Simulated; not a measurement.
# Simulated STM of Ni monolayer on Cu(100), started antiferromagnetic, part 3 of 3

What would an STM show on Ni monolayer on Cu(100), started antiferromagnetic at several biases?

Plane-wave DFT, PBE, built-in PAW (the session's first sound run).

So far, work function, upper face (eV): step 2 (relaxation) 4.89.

### 3. Band densities for the images (continued)

Level of this step: plane-wave DFT, PBE, built-in PAW; Tersoff-Hamann images.

Band density in the ca plane at fractional y = 0.000, with atoms of Cu and Ni within 0.2 Å of it.

Values in units of 1e-1 Å⁻³, 5 rows by 16 columns, each cell a mean:
```
0.0 0.2 0.1 0.0 0.0 0.2 0.0 0.0 2.3 2.8 0.1 0.0 0.0 0.0 0.0 0.0
0.0 0.0 0.0 0.1 0.0 0.0 0.1 0.2 0.1 0.1 0.0 0.0 0.0 0.0 0.0 0.0
0.0 0.0 0.0 0.4 0.1 0.0 0.1 1.1 0.0 0.0 0.0 0.0 0.0 0.0 0.0 0.0
0.0 0.0 0.0 0.0 0.0 0.0 0.0 0.1 0.2 0.2 0.0 0.0 0.0 0.0 0.0 0.0
0.0 0.3 0.1 0.0 0.0 0.4 0.0 0.0 4.2 5.0 0.1 0.0 0.0 0.0 0.0 0.0
```
Columns run along c (16.0 Å, from fractional 0.28 to 0.95 of the cell), rows up along a (3.6 Å). Atoms in or near the plane, at fractional coordinates: Cu at (0.35, 0.00), Cu at (0.43, 0.50), Cu at (0.50, 0.00), Cu at (0.58, 0.50), Ni at (0.65, 0.00).

Band density in the ca plane at fractional y = 0.000, with atoms of Cu and Ni within 0.2 Å of it.

Ten steps, logarithmic in the rise over the least value, from '0' (0.0 Å⁻³) to '9' (6.8 Å⁻³), each cell a mean:
```
00002200000000220000002688520000000000000000
00000000000000000000001243210000000000000000
00000000000000000001100011000000000000000000
00000000022000000014410000000000000000000000
00000000133100000025520000000000000000000000
00000000011000000012310000000000000000000000
00000000000000000000000122100000000000000000
00001100000000110000002465310000000000000000
00013310000001331000003799620000000000000000
```
Columns run along c (16.0 Å, from fractional 0.28 to 0.95 of the cell), rows up along a (3.6 Å). Atoms in or near the plane, at fractional coordinates: Cu at (0.35, 0.00), Cu at (0.43, 0.50), Cu at (0.50, 0.00), Cu at (0.58, 0.50), Ni at (0.65, 0.00).

By hand: a state at energy E under a flat barrier decays with κ = 0.512 √(barrier in eV) Å⁻¹. For the window at +0.2 V the mean barrier is 4.90 − (+0.10) = 4.80 eV, so κ = 1.12 Å⁻¹ for states at the zone centre; the fit gives 1.18 Å⁻¹. It is larger, as for states with momentum along the surface, which decay faster.

Over the biases and setpoints the corrugation runs from 0.0025 to 0.13 Å.

### 4. The same run with other settings

A run with a changed input: it repeats the earlier run that gave the images with kpoints.mp_grid.grid from [16, 16, 1] to [4, 4, 1]; its output block differs too.

input.yaml

```yaml
crystal:
  lattice:
    - [3.61, 0.0, 0.0]
    - [0.0, 3.61, 0.0]
    - [0.0, 0.0, 24.1543636364]
  atoms:
    - { symbol: Cu, position: [0.0, 0.0, 0.3519032887] }
    - { symbol: Cu, position: [0.5, 0.5, 0.3519032887] }
    - { symbol: Cu, position: [0.0, 0.5, 0.4266309871] }
    - { symbol: Cu, position: [0.5, 0.0, 0.4266309871] }
    - { symbol: Cu, position: [0.0, 0.0, 0.5024055182] }
    - { symbol: Cu, position: [0.5, 0.5, 0.5024055192] }
    - { symbol: Cu, position: [0.0, 0.5, 0.5785093187] }
    - { symbol: Cu, position: [0.5, 0.0, 0.5785093187] }
    - { symbol: Ni, position: [0.0, 0.0, 0.6500119368], spin: 3.0 }
    - { symbol: Ni, position: [0.5, 0.5, 0.6500119668], spin: -3.0 }
magnetization:
  spin_polarized: true
kpoints:
  mp_grid: { grid: [4, 4, 1] }
hamiltonian:
  xc: pbe
scf:
  occupations: { method: fermi_dirac, width: 0.05 }
  convergence: { dr2_threshold: 1.0e-09 }
  n_extra_bands: 22
efield:
  axis: 3
  dipole_correction: true
  ramp_position: 0.97
  ramp_width: 0.06
output:
  band_densities: [{ e_range: [-0.7, 0] }, { e_range: [0, 0.7] }]
  write_potential: true
  write_density: true
  volumetric_format: npy
```

Run with:

```console
$ dft run input.yaml --threads 4 --pin off --max-ram 6144MiB --backend cpu --events-out ev --progress --plain --runs-dir out
```

Numbers of over 12 decimals in the logs are rounded to 6 here.

What it wrote:

```text
[...]
Crystal: 10 atoms, lattice volume = 314.782 Å³
Basis set: ecut = 420 eV, 6145 PW (Γ)
Bands: 116, of which v1, the nominal top of the filled ones, is band 94 counted from 1 (93 counted from 0)
Symmetry: 8 space group operations
k-points: 6 of 16
[...]
Starting moments: Σ|m| = 6 μB on 2 of 10 sites
[...]
SCF iter   1: F=—  HF=-64682.541879 eV  |F-HF|=—  |Δ(HF+E_count)|=         —  Δρ=1.10e-1 (↑1.10e-1 ↓1.10e-1)  dr2=1.30e2  dr2_m=1.16e1  M=-0.000 μB ∫|m|=0.661 μB  β_m=0.30  ethr=3.10e-3  p=0.000 e·Å  D=1.80e-6 V/Å  ΔV_dip=-0.00 eV  dr2_dipole=2.68e1  V_vac-E_F(+/−)=4.84/4.84 eV  ⟨swp⟩=7.4  Hψ=5912  notcnv=0  defer=45
[...]
SCF iter  24: F=-64677.463163 eV  HF=-64677.463163 eV  |F-HF|=4.37e-11  |Δ(HF+E_count)|=  1.02e-10  Δρ=3.24e-7 (↑2.84e-7 ↓3.24e-7)  dr2=6.90e-10  dr2_m=3.32e-11  M=1.755 μB ∫|m|=1.834 μB  ethr=1.00e-12  p=-0.019 e·Å  D=-1.06e-2 V/Å  ΔV_dip=0.26 eV  dr2_dipole=3.91e-12  V_vac-E_F(+/−)=4.89/4.64 eV  ⟨swp⟩=11.9  Hψ=7294  notcnv=0
SCF 1 converged in 24 iterations: F = -64677.463163 eV  dr2 = 6.90e-10
[...]
SCF converged after 24 iterations
Magnetization: 1.7547 μB (94.8773 up, 93.1227 down)
Absolute magnetization: 1.8373 μB (∫|ρ↑−ρ↓|, with the PAW one-centre terms)
[...]
Per-site moments (μB) at R_I (Å): [(0.028879, 1.052970), (0.028879, 1.052970), (0.032794, 1.052970), (0.032794, 1.052970), (0.024528, 1.052970), (0.024528, 1.052970), (0.046372, 1.030499), (0.046372, 1.030499), (0.683530, 1.030499), (0.683527, 1.030499)]
Free energy (F): -64677.463163 eV
[...]
Internal energy: -64677.374714 eV  (E = F + TS)
E sigma→0 (E₀):  -64677.418939 eV
Entropy (-TS):   -0.088449 eV (-8.845 meV/atom)
Fermi energy:    3.280920 eV
Dipole field:    D = -0.010646 V/Å  (p = -0.018520 e·Å, saw-weighted, corrected)
Work function:   Φ+ = 4.8933 eV   Φ− = 4.6362 eV
[...]
--- Band table (eV; the first three rows and the last of 12) ---
  k-point 0 ↑: bands = [... 90 lower, 2.6281, 2.6281, 2.6990, 3.2441, 3.4237, 4.7391, 5.7486, 5.7486, ... 18 higher]
  k-point 1 ↑: bands = [... 90 lower, 2.5583, 2.5601, 2.7000, 2.8429, 3.0814, 4.3071, 4.5925, 5.9529, ... 18 higher]
  k-point 2 ↑: bands = [... 90 lower, 2.3007, 2.3007, 2.4296, 2.4296, 3.0676, 3.0676, 4.7086, 4.7086, ... 18 higher]
  k-point 5 ↓: bands = [... 90 lower, 3.1733, 3.1733, 3.3200, 3.3200, 3.3998, 3.3998, 3.7218, 3.7218, ... 18 higher]
--- Band densities, each state counted as filled ---
  window                                       electrons  max residual (eV)  cut levels
  e_range: [-0.7, 0]                 3.125000 + 4.812500             2.6e-6           0
  e_range: [0, 0.7]                  0.437500 + 2.062500             6.9e-6           0
```

The job ended after 29 s (4 threads of Arm Neoverse V2, shared host; peak memory 1.2 GiB).

```csv
quantity,this run,earlier run,difference
"work function, upper face (eV)",4.893,4.900,-0.0062
"work function, lower face (eV)",4.636,4.529,0.11
dipole along the normal (e·Å),-0.01852,-0.02668,0.0082
total moment (μB),1.755,1.085,0.67
decay constant at -0.7 V (Å⁻¹),1.244,1.239,0.0047
"corrugation at -0.7 V, setpoint from 3 Å (Å)",0.1170,0.1343,-0.017
"corrugation at -0.7 V, setpoint from 3 Å, polarised tip (Å)",0.1016,0.1313,-0.030
decay constant at +0.7 V (Å⁻¹),1.115,1.113,0.0019
"corrugation at +0.7 V, setpoint from 3 Å (Å)",0.007573,0.04473,-0.037
```

What moves beyond 0.01 in its unit (for the dipole 0.5 % and 5e-5 e·Å, for corrugations under 0.1 Å a tenth of their size): dipole along the normal (+0.00816 e·Å), total moment (+0.67 μB), work function, lower face (+0.107 eV), corrugation at +0.7 V, setpoint from 3 Å (-0.0372 Å) and corrugation at -0.7 V, setpoint from 3 Å, polarised tip (-0.0297 Å), among others.

The change shows in the results, which are not taken further.

### 5. Varying the input

An input spoilt on purpose, to show how the run answers: it repeats the earlier run that gave the images with efield.axis from 3 to 2, and scf.max_iter set to 75; its output block differs too.

input.yaml: that of step 4 with these lines changed.

```diff
@@ -19,3 +19,3 @@
 kpoints:
-  mp_grid: { grid: [4, 4, 1] }
+  mp_grid: { grid: [16, 16, 1] }
 hamiltonian:
@@ -26,4 +26,5 @@
   n_extra_bands: 22
+  max_iter: 75
 efield:
-  axis: 3
+  axis: 2
   dipole_correction: true
```

What it wrote:

```text
Warning: where an SCF of this run starts from atoms to list the orders of its open shells, Ni (site 8, from 0) starts with 2.00 μB on its 3d shell, in the place of the 3.00 μB that the deck gives it: its open shells can hold no more by Hund's first rule. To start from spheres of the given moment, type scf.initial_density.shell_occupations: []
Warning: where an SCF of this run starts from atoms to list the orders of its open shells, Ni (site 9, from 0) starts with -2.00 μB on its 3d shell, in the place of the -3.00 μB that the deck gives it: its open shells can hold no more by Hund's first rule. To start from spheres of the given moment, type scf.initial_density.shell_occupations: []
scf.n_extra_bands = 22 over 94 filled bands (N_el = 188.0): the run solves 116 bands
Engine: dft, aarch64-unknown-linux-gnu
Pseudopotentials: kind: paw
Pseudopotential: Cu, paw, valence charge 19, recommended cutoff 420 eV (normal), Cu.paw
Pseudopotential: Ni, paw, valence charge 18, recommended cutoff 420 eV (normal), Ni.paw
Functional definition: PBE
  parameter kappa = 0.804
  parameter beta = 0.066725
  exchange = pbe_x(kappa = kappa, mu = beta*pi^2/3)
  correlation = pbe_c(beta = beta)
Crystal: 10 atoms, lattice volume = 314.782 Å³
Basis set: ecut = 420 eV, 6145 PW (Γ)
Bands: 116, of which v1, the nominal top of the filled ones, is band 94 counted from 1 (93 counted from 0)
Symmetry: 2 space group operations
k-points: 81 of 256 (time reversal used)
Non-local potential: Cu, projectors of the file, l = 0: 3, l = 1: 2, l = 2: 3, l = 3: 1
Non-local potential: Ni, projectors of the file, l = 0: 3, l = 1: 2, l = 2: 3, l = 3: 1
PAW form: soft (Blöchl's): semilocal exchange-correlation on the pseudo side does not see the compensation charge
PAW one-centre angular grid: Cu, 590 points (default); XC on 64 Gauss nodes
PAW one-centre angular grid: Ni, 590 points (default); XC on 64 Gauss nodes
Initial density: superposition of atomic densities (neutral atoms: chi_scale 0, normalization atom)
Starting moments: Σ|m| = 6 μB on 2 of 10 sites
Initial wavefunctions: pseudopotential atomic-orbital guess
Functional: x = pbe(κ = 0.804, μ = 0.219515), c = pbe(β = 0.066725)
Error: efield: ion 0 (Cu) at fractional coordinate 0.0000 along the field axis lies inside the sawtooth ramp with 2 of the planes that the density is read on at each end, [0.8900, 0.1100] — the ramp must sit in vacuum (an ion there feels the fictitious reversed slope); set or move the ramp (efield.ramp_position / ramp_width) or move the geometry
```

Run time: 0.47 s. Hardware: 4 threads; peak memory 2.1 GiB.

The input was rejected at the start.

The program's message: “Error: efield: ion 0 (Cu) at fractional coordinate 0.0000 along the field axis lies inside the sawtooth ramp with 2 of the planes that the density is read on at each end, [0.8900, 0.1100] — the ramp m …”

The fault put into the input: the field along an axis without vacuum.

### 6. Summary of results

| Item | Value |
| --- | --- |
| work function | 4.90 eV |
| filled states, sample bias -0.2 V, setpoint the mean density at 3 Å | corrugation 0.12 Å, highest over Ni |
| filled states, sample bias -0.2 V, setpoint the mean density at 5 Å | corrugation 0.013 Å, highest over Ni |
| filled states, sample bias -0.7 V, setpoint the mean density at 3 Å | corrugation 0.13 Å, highest over Ni |
| filled states, sample bias -0.7 V, setpoint the mean density at 5 Å | corrugation 0.014 Å, highest over Ni |
| filled states, sample bias -1.5 V, setpoint the mean density at 3 Å | corrugation 0.060 Å, highest over Ni |
| filled states, sample bias -1.5 V, setpoint the mean density at 5 Å | corrugation 0.0055 Å, too flat to name a site |
| empty states, sample bias +0.2 V, setpoint the mean density at 3 Å | corrugation 0.066 Å, highest over Ni |
| empty states, sample bias +0.2 V, setpoint the mean density at 5 Å | corrugation 0.0044 Å, too flat to name a site |
| empty states, sample bias +0.7 V, setpoint the mean density at 3 Å | corrugation 0.045 Å, highest over Ni |
| empty states, sample bias +0.7 V, setpoint the mean density at 5 Å | corrugation 0.0025 Å, too flat to name a site |
| empty states, sample bias +1.5 V, setpoint the mean density at 3 Å | corrugation 0.052 Å, highest over Ni |
| empty states, sample bias +1.5 V, setpoint the mean density at 5 Å | corrugation 0.0035 Å, too flat to name a site |

The bright spots lie over Ni in the filled states and over Ni in the empty states, with corrugations from 0.0025 to 0.13 Å. Between 3 and 5 Å the density falls as exp(−2κz) with κ from 1.07 to 1.27 Å⁻¹, so the current drops by a factor of 8.5 to 13 per ångström. A spin-polarised tip changes the corrugation; over all biases run the largest change is from 0.12 to 0.092 Å. The Tersoff-Hamann model takes an s-wave tip and leaves out forces between tip and sample. The in-plane cell was held at the value typed in, not relaxed. The magnetic order is the one reached from the typed start; other orders were not compared.

[Logs are printed without paths, hosts, clocks, repeated set-up lines and the standing remarks that a program may print on its own settings, such as how far it seeks lower states.]

[Hosts, paths, dates, database ids (printed as entryN), source tags and the programs' standing remarks are cut or masked in the printed files.]
